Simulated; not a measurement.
# Changed inputs in constrained RPA: Te2Rh (1T sheet)

Wanted: the sensitivity and cost of U and J for Te2Rh (1T sheet).

Calculated with an electronic-structure code; constrained RPA on LDA, plane waves, PAW.

### Step 1. The structure

The cell holds 3 atoms: 1 Rh and 2 Te. Its edges and angles: a = 3.748 Å, b = 3.748 Å, c = 30.489 Å, α = 90.0°, β = 90.0°, γ = 120.0°. Vacuum lies along c.

The structure was relaxed with LDA. The structure was generated from a model, not taken from a measurement. The runs that relaxed it are not among those shown. The program's search for lower electronic states was switched off, so nothing shows that the state found is the lowest. Spin-orbit coupling is left out unless a step names it. The default PAW set here is soft_2. Its files were made with PBE. The Coulomb interaction is cut off across the vacuum.

### Step 2. Base: Rh t2g + anion p, bands v9 to v1, 6×6×1 mesh, medium accuracy

Constrained RPA screens the interaction with every transition except those inside the target bands, which a later many-body model would treat itself.

Contents of input.yaml:

```yaml
crystal:
  lattice:
    - [2.65029077, 0.0, -2.65029077]
    - [-2.65029077, 2.65029077, 0.0]
    - [17.60259385, 17.60259385, 17.60259385]
  atoms:
    - { symbol: Rh, position: [0.0, 0.0, 0.3172382753] }
    - { symbol: Te, position: [0.3333333333, 0.6666666667, 0.3650384812] }
    - { symbol: Te, position: [0.6666666667, 0.3333333333, 0.2694380695] }
  periodic: [true, true, false]
kpoints:
  mp_grid: { grid: [6, 6, 1] }
hamiltonian:
  xc: lda
scf:
  occupations: { method: gaussian, width: 0.08 }
  n_extra_bands: 19
  max_iter: 150
  lower_state_search: "off"
output:
  crpa:
    kmesh: [6, 6, 1]
    target_bands: [v9, v1]
    projections:
      - { species: Rh, l: d, shell: 4, orbitals: [dxz, dyz, dxy] }
      - { species: Te, l: p, shell: 5 }
  local_orbitals:
    kmesh: [12, 12, 1]
    orbitals:
      - { species: Rh, l: d, shell: 4, orbitals: [dxz, dyz, dxy] }
      - { species: Te, l: p, shell: 5 }
    window: { bands: [v9, v1] }
    seedname: lo
```

On the command line:

```console
> dft run input.yaml --threads 4 --pin off --max-ram 14745MiB --backend cpu --events-out ev --progress --plain --runs-dir out
```

Numbers of over 12 decimals in the logs are rounded to 6 here.

Output:

```text
scf.n_extra_bands = 19 over 25 filled bands (N_el = 49.0): the run solves 44 bands
Engine: dft, aarch64-unknown-linux-gnu
Pseudopotentials: kind: paw
Pseudopotential: Rh, paw, valence charge 17, recommended cutoff 420 eV (normal), Rh.paw
Pseudopotential: Te, paw, valence charge 16, recommended cutoff 420 eV (normal), Te.paw
Functional definition: SPW92
  exchange = slater_x
  correlation = pw_c
Crystal: 3 atoms, lattice volume = 370.924 Å³
Basis set: ecut = 420 eV, 7325 PW (Γ)
Bands: 44, of which v1, the nominal top of the filled ones, is band 25 counted from 1 (24 counted from 0)
Symmetry: 12 space group operations
Space group: P-3m1 (ITA 164), of the structure as read, at distance tolerance 7.2e-5 Å
k-points: 7 of 36
Non-local potential: Rh, projectors of the file, l = 0: 3, l = 1: 2, l = 2: 2, l = 3: 1
Non-local potential: Te, projectors of the file, l = 0: 2, l = 1: 2, l = 2: 2, l = 3: 2
PAW form: soft (Blöchl's): semilocal exchange-correlation on the pseudo side does not see the compensation charge
PAW frozen core: Rh, regenerated for the run's functional, and the local potential with it (the file was generated under x = pbe(κ = 0.804, μ = 0.219515), c = pbe(β = 0.066725))
PAW frozen core: Te, regenerated for the run's functional, and the local potential with it (the file was generated under x = pbe(κ = 0.804, μ = 0.219515), c = pbe(β = 0.066725))
PAW one-centre angular grid: Rh, 590 points (default); XC on 64 Gauss nodes
PAW one-centre angular grid: Te, 590 points (default); XC on 64 Gauss nodes
Initial density: superposition of atomic densities (neutral atoms: chi_scale 0, normalization atom), corrected by the library's trained network
Initial wavefunctions: pseudopotential atomic-orbital guess
Functional: x = slater, c = lda
SCF iter   1: F=—  HF=-19933.699502 eV  |F-HF|=—  |Δ(HF+E_count)|=         —  Δρ=2.64e-3  dr2=1.59e-2  ethr=1.77e-3  ⟨swp⟩=12.4  Hψ=2223  notcnv=0  defer=60
preconditioner: auto → LDOS  [insulator: Δε(μ)=0.376 eV  Ē_g=11.999 eV  σ=0.080 eV  W_gap=0.82  n_scr=36 (ndim 8)  ℏωp=8.8 eV  f_vac=0.770  D(μ)=2.94/eV (n_scr^D=10)  ε∞_Penn≈1.5  β→1.0]
SCF iter   2: F=—  HF=-19933.696505 eV  |F-HF|=—  |Δ(HF+E_count)|=   3.00e-3  Δρ=8.02e-4  dr2=1.87e-3  ethr=3.24e-5  ⟨swp⟩=3.0  Hψ=637  notcnv=0  defer=96
SCF iter   3: F=—  HF=-19933.695848 eV  |F-HF|=—  |Δ(HF+E_count)|=   6.57e-4  Δρ=2.81e-4  dr2=2.78e-4  ethr=3.83e-6  ⟨swp⟩=3.0  Hψ=446  notcnv=0  defer=96
SCF iter   4: F=—  HF=-19933.695808 eV  |F-HF|=—  |Δ(HF+E_count)|=   4.00e-5  Δρ=7.08e-5  dr2=5.51e-5  ethr=5.67e-7  ⟨swp⟩=3.0  Hψ=435  notcnv=0  defer=96
SCF iter   5: F=—  HF=-19933.695814 eV  |F-HF|=—  |Δ(HF+E_count)|=   5.61e-6  Δρ=3.25e-5  dr2=6.31e-6  ethr=1.12e-7  ⟨swp⟩=2.7  Hψ=439  notcnv=0  defer=96
[...]
Harris-Foulkes:  -19933.695817 eV  (|F-HF|=1.65e-8)
Internal energy: -19933.686469 eV  (E = F + TS)
E sigma→0 (E₀):  -19933.691143 eV
Entropy (-TS):   -0.009348 eV (-3.116 meV/atom)
Fermi energy:    -5.110574 eV
--- Per-component energies (eV) ---
  E_band       = -1510.217745
  E_kinetic    = 942.136936
  E_local      = -114235.937541  (includes V_loc(G=0)·N_el)
  E_nonlocal   = -247.049485
  E_hartree    = 56781.156518
  E_xc         = -469.257053
  E_vxc        = -489.172843  (∫ρ·V_xc dr)
  E_paw        = -12486.072866  (= ΣΔE_a)
  E_vpaw       = -1042.525760  (= ΣTr[D̂ρ^β])
  E_aug_tail   = 0.000391  (compensation charges beyond the density's cutoff)
  E_ewald      = 49779.356826
  E_core_change = 1.979805  (= ΣΔE_core)
  E_smearing   = -0.009348  (= −TS)
  E_closure    = 0.000000  (closes the sum)
  Σ components = -19933.695817   (vs F -19933.695817, Δ=0.00e0)
--- Band table (eV; the first three rows and the last of 7) ---
  k-point 0: bands = [... 21 lower, -6.2068, -5.9783, -4.2653, -4.2653, -1.8945, -1.8945, -0.7821, -0.5080, ... 15 higher]
  k-point 1: bands = [... 21 lower, -6.5684, -5.5173, -5.0626, -4.4832, -3.4909, -2.3186, -0.3144, -0.1025, ... 15 higher]
  k-point 2: bands = [... 21 lower, -6.9540, -6.4690, -5.6575, -5.4425, -3.3141, -2.4674, -0.5117, 0.7441, ... 15 higher]
  k-point 6: bands = [... 21 lower, -7.8088, -6.8976, -5.8476, -5.8476, -3.6383, -3.6383, 0.2478, 1.7426, ... 15 higher]
  the weakly bound empty levels are not read free of the cell's end (no_gap_told)
--- cRPA (band scheme, projected local orbitals): target bands 17..25 (1-based), 9 Wannier function(s), 6×6×1 mesh, 50 bands' worth read of 55 solved, ecut_chi 136.0 eV, v(q+G=0) probe_charge, pair densities all_electron ---
  bands read: the sum over 50 bands ends inside a degenerate multiplet in 1 slot, whose members it reads at an even weight; the widest, k=0: bands 50 to 51 (counted from 1) at 1/2 each
  χ-basis size per q: N_G = 1314..1365
  window electrons = 17.0000, filled by tetrahedron_uncorrected; constrained ε̄⁻¹(q = 0, 0) head = 0.509466; min gauge Gram eig = 0.2185
  Kanamori averages over each shell's own Wannier functions (sites counted from 0, functions from 1):
  Each shell's averages of U are screened by what lies outside the whole window alone: parameters of one model of all the shells.
    Site 0, 4D, 3 of 5 d orbitals (Wannier functions 1, 2, 3; wannier90's mr 2, 3, 5):
      screened: U = 3.2796 eV, U' = 2.3986 eV, J = 0.4300 eV
      screened, to within: U = 1.1e-2 eV, U' = 1.1e-2 eV, J = 7.7e-4 eV
      bare: V = 15.4841 eV, V' = 14.2398 eV, J = 0.6098 eV
    Site 1, 5P, 3 of 3 p orbitals (Wannier functions 4, 5, 6; wannier90's mr 1, 2, 3):
      screened: U = 2.5844 eV, U' = 1.8177 eV, J = 0.2100 eV
      screened, to within: U = 5.4e-3 eV, U' = 5.4e-3 eV, J = 7.3e-4 eV
      bare: V = 9.2498 eV, V' = 7.4455 eV, J = 0.3848 eV
    Site 2, 5P, 3 of 3 p orbitals (Wannier functions 7, 8, 9; wannier90's mr 1, 2, 3):
      screened: U = 2.5844 eV, U' = 1.8177 eV, J = 0.2100 eV
      screened, to within: U = 5.4e-3 eV, U' = 5.4e-3 eV, J = 7.3e-4 eV
      bare: V = 9.2498 eV, V' = 7.4455 eV, J = 0.3848 eV
  Hermiticity witness max|P − P†| over intra, direct and exchange elements: 1.69e-14 eV (screened), 5.53e-17 eV (bare)
  Reality witness max|Im| over intra, direct and exchange elements: 2.64e-12 eV (screened), 6.34e-12 eV (bare)
[key lines of the parts left out:]
SCF converged after 7 iterations
Free energy (F): -19933.695817 eV
```

It took 11 min on 4 threads of Arm Neoverse V2, shared host; peak memory 2.2 GiB.

This step gave:

* U: 3.280 eV
* U prime (inter-orbital): 2.399 eV
* J: 0.4300 eV
* bare V: 15.48 eV
* bare J: 0.6098 eV
* stated bound on U: 0.01035 eV
* U over bare V: 0.2118
* electrons in the window: 17.00
* head of the constrained inverse dielectric matrix: 0.5095
* least eigenvalue of the projection's overlap: 0.2185
* target functions: 9
* bands in the sums: 50
* r.m.s. miss of the model bands: 0.004895 eV
* width of the target bands: 6.646 eV
* weight of the projected orbitals in the window: 0.9503

On the Rh t2g shell, screening brings the on-site interaction from 15.5 eV down to U = 3.28 eV.

### Step 3. Changed: 3×3×1 mesh

input.yaml, as its differences from that of step 2:

```diff
@@ -21,3 +21,3 @@
   crpa:
-    kmesh: [6, 6, 1]
+    kmesh: [3, 3, 1]
     target_bands: [v9, v1]
@@ -26,8 +26 @@
       - { species: Te, l: p, shell: 5 }
-  local_orbitals:
-    kmesh: [12, 12, 1]
-    orbitals:
-      - { species: Rh, l: d, shell: 4, orbitals: [dxz, dyz, dxy] }
-      - { species: Te, l: p, shell: 5 }
-    window: { bands: [v9, v1] }
-    seedname: lo
```

Output:

```text
[...]
Crystal: 3 atoms, lattice volume = 370.924 Å³
Basis set: ecut = 420 eV, 7325 PW (Γ)
Bands: 44, of which v1, the nominal top of the filled ones, is band 25 counted from 1 (24 counted from 0)
Symmetry: 12 space group operations
[...]
k-points: 7 of 36
[...]
SCF iter   1: F=—  HF=-19933.699502 eV  |F-HF|=—  |Δ(HF+E_count)|=         —  Δρ=2.64e-3  dr2=1.59e-2  ethr=1.77e-3  ⟨swp⟩=12.4  Hψ=2223  notcnv=0  defer=60
[...]
SCF iter   7: F=-19933.695817 eV  HF=-19933.695817 eV  |F-HF|=1.65e-8  |Δ(HF+E_count)|=   2.21e-7  Δρ=1.53e-6  dr2=9.26e-9  ethr=2.04e-10  ⟨swp⟩=23.9  Hψ=2566  notcnv=0
SCF 1 converged in 7 iterations: F = -19933.695817 eV  dr2 = 9.26e-9
[...]
NSCF: frozen V_eff on 3 k-points
[...]
cRPA screening: q 1/9
cRPA screening: q 2/9
cRPA screening: q 6/9 (q-point 5)
cRPA screening: q 8/9 (q-point 6)
SCF converged after 7 iterations
[...]
k-point 6: bands = [... 21 lower, -7.8088, -6.8976, -5.8476, -5.8476, -3.6383, -3.6383, 0.2478, 1.7426, ... 15 higher]
  the weakly bound empty levels are not read free of the cell's end (no_gap_told)
[...]
χ-basis size per q: N_G = 1326..1365
[...]
Site 0, 4D, 3 of 5 d orbitals (Wannier functions 1, 2, 3; wannier90's mr 2, 3, 5):
      screened: U = 3.5515 eV, U' = 2.6672 eV, J = 0.4317 eV
      screened, to within: U = 1.3e-2 eV, U' = 1.3e-2 eV, J = 8.8e-4 eV
      bare: V = 15.5501 eV, V' = 14.3046 eV, J = 0.6106 eV
    Site 1, 5P, 3 of 3 p orbitals (Wannier functions 4, 5, 6; wannier90's mr 1, 2, 3):
      screened: U = 2.8183 eV, U' = 2.0583 eV, J = 0.2072 eV
      screened, to within: U = 6.9e-3 eV, U' = 6.9e-3 eV, J = 8.3e-4 eV
      bare: V = 9.3472 eV, V' = 7.5785 eV, J = 0.3744 eV
    Site 2, 5P, 3 of 3 p orbitals (Wannier functions 7, 8, 9; wannier90's mr 1, 2, 3):
      screened: U = 2.8183 eV, U' = 2.0583 eV, J = 0.2072 eV
      screened, to within: U = 6.9e-3 eV, U' = 6.9e-3 eV, J = 8.3e-4 eV
      bare: V = 9.3472 eV, V' = 7.5785 eV, J = 0.3744 eV
[...]
[key lines of the parts left out:]
Free energy (F): -19933.695817 eV
Fermi energy:    -5.110574 eV
```

Wall time 88 s (4 threads); peak memory 2 GiB; 5.6 min of CPU time.

This step gave:

```
U                                                 : 3.551 eV
U prime (inter-orbital)                           : 2.667 eV
J                                                 : 0.4317 eV
bare V                                            : 15.55 eV
bare J                                            : 0.6106 eV
stated bound on U                                 : 0.01267 eV
U over bare V                                     : 0.2284
electrons in the window                           : 17.00
head of the constrained inverse dielectric matrix : 0.5460
least eigenvalue of the projection's overlap      : 0.2185
target functions                                  : 9
bands in the sums                                 : 50
width of the target bands                         : 6.646 eV
weight of the projected orbitals in the window    : 0.9503
```

On the Rh t2g shell, screening brings the on-site interaction from 15.6 eV down to U = 3.55 eV.

### Step 4. Changed: sums over states on smooth products

input.yaml, as its differences from that of step 3:

```diff
@@ -21,3 +21,3 @@
   crpa:
-    kmesh: [3, 3, 1]
+    kmesh: [6, 6, 1]
     target_bands: [v9, v1]
@@ -26 +26,5 @@
       - { species: Te, l: p, shell: 5 }
+    accuracy: sum_over_states
+    pair_densities: pseudo
+    n_empty_bands: 50
+    ecut_chi: 136
```

Output:

```text
[...]
Crystal: 3 atoms, lattice volume = 370.924 Å³
Basis set: ecut = 420 eV, 7325 PW (Γ)
Bands: 44, of which v1, the nominal top of the filled ones, is band 25 counted from 1 (24 counted from 0)
Symmetry: 12 space group operations
[...]
k-points: 7 of 36
[...]
screened: U = 3.4529 eV, U' = 2.3686 eV, J = 0.5228 eV
      bare: V = 15.4841 eV, V' = 14.2398 eV, J = 0.6098 eV
    Site 1, 5P, 3 of 3 p orbitals (Wannier functions 4, 5, 6; wannier90's mr 1, 2, 3):
      screened: U = 2.7465 eV, U' = 1.8387 eV, J = 0.2474 eV
      bare: V = 9.2498 eV, V' = 7.4455 eV, J = 0.3848 eV
    Site 2, 5P, 3 of 3 p orbitals (Wannier functions 7, 8, 9; wannier90's mr 1, 2, 3):
      screened: U = 2.7465 eV, U' = 1.8387 eV, J = 0.2474 eV
      bare: V = 9.2498 eV, V' = 7.4455 eV, J = 0.3848 eV
[...]
[key lines of the parts left out:]
SCF converged after 7 iterations
Free energy (F): -19933.695817 eV
Fermi energy:    -5.110574 eV
```

Run time: 47 s. Hardware: 4 threads; peak memory 1.1 GiB.

This variant gives U = 3.45 eV against 3.28 eV. It is a finite sum over empty states with no bound on its error and stays out of the table below.

### Step 5. Changed: sums over states

input.yaml, as its differences from that of step 4:

```diff
@@ -27,4 +27,3 @@
     accuracy: sum_over_states
-    pair_densities: pseudo
     n_empty_bands: 50
-    ecut_chi: 136
+    ecut_chi: 70
```

Output:

```text
[...]
Crystal: 3 atoms, lattice volume = 370.924 Å³
Basis set: ecut = 420 eV, 7325 PW (Γ)
Bands: 44, of which v1, the nominal top of the filled ones, is band 25 counted from 1 (24 counted from 0)
Symmetry: 12 space group operations
[...]
k-points: 7 of 36
[...]
screened: U = 3.3227 eV, U' = 2.3392 eV, J = 0.4771 eV
      bare: V = 15.4841 eV, V' = 14.2398 eV, J = 0.6098 eV
    Site 1, 5P, 3 of 3 p orbitals (Wannier functions 4, 5, 6; wannier90's mr 1, 2, 3):
      screened: U = 2.7249 eV, U' = 1.8316 eV, J = 0.2430 eV
      bare: V = 9.2498 eV, V' = 7.4455 eV, J = 0.3848 eV
    Site 2, 5P, 3 of 3 p orbitals (Wannier functions 7, 8, 9; wannier90's mr 1, 2, 3):
      screened: U = 2.7249 eV, U' = 1.8316 eV, J = 0.2430 eV
      bare: V = 9.2498 eV, V' = 7.4455 eV, J = 0.3848 eV
[...]
[key lines of the parts left out:]
SCF converged after 7 iterations
Free energy (F): -19933.695817 eV
Fermi energy:    -5.110574 eV
```

It took 46 s on 4 threads; peak memory 1.2 GiB; 3 min of CPU time.

This variant gives U = 3.32 eV against 3.28 eV. It is a finite sum over empty states with no bound on its error and stays out of the table below.

(Continued in part 2 of 2.)

[Paths, hosts, dates, memory and timing lines, banners, echoed tables and standing remarks are left out of the program output.]

[Logs are printed without paths, hosts, clocks, repeated set-up lines and the standing remarks that a program may print on its own settings, such as how far it seeks lower states.]

[Runs of the session that timed out or met a known fault of the program may be left out.]

[Hosts, paths, dates, database ids (printed as entryN), source tags and the programs' standing remarks are cut or masked in the printed files.]
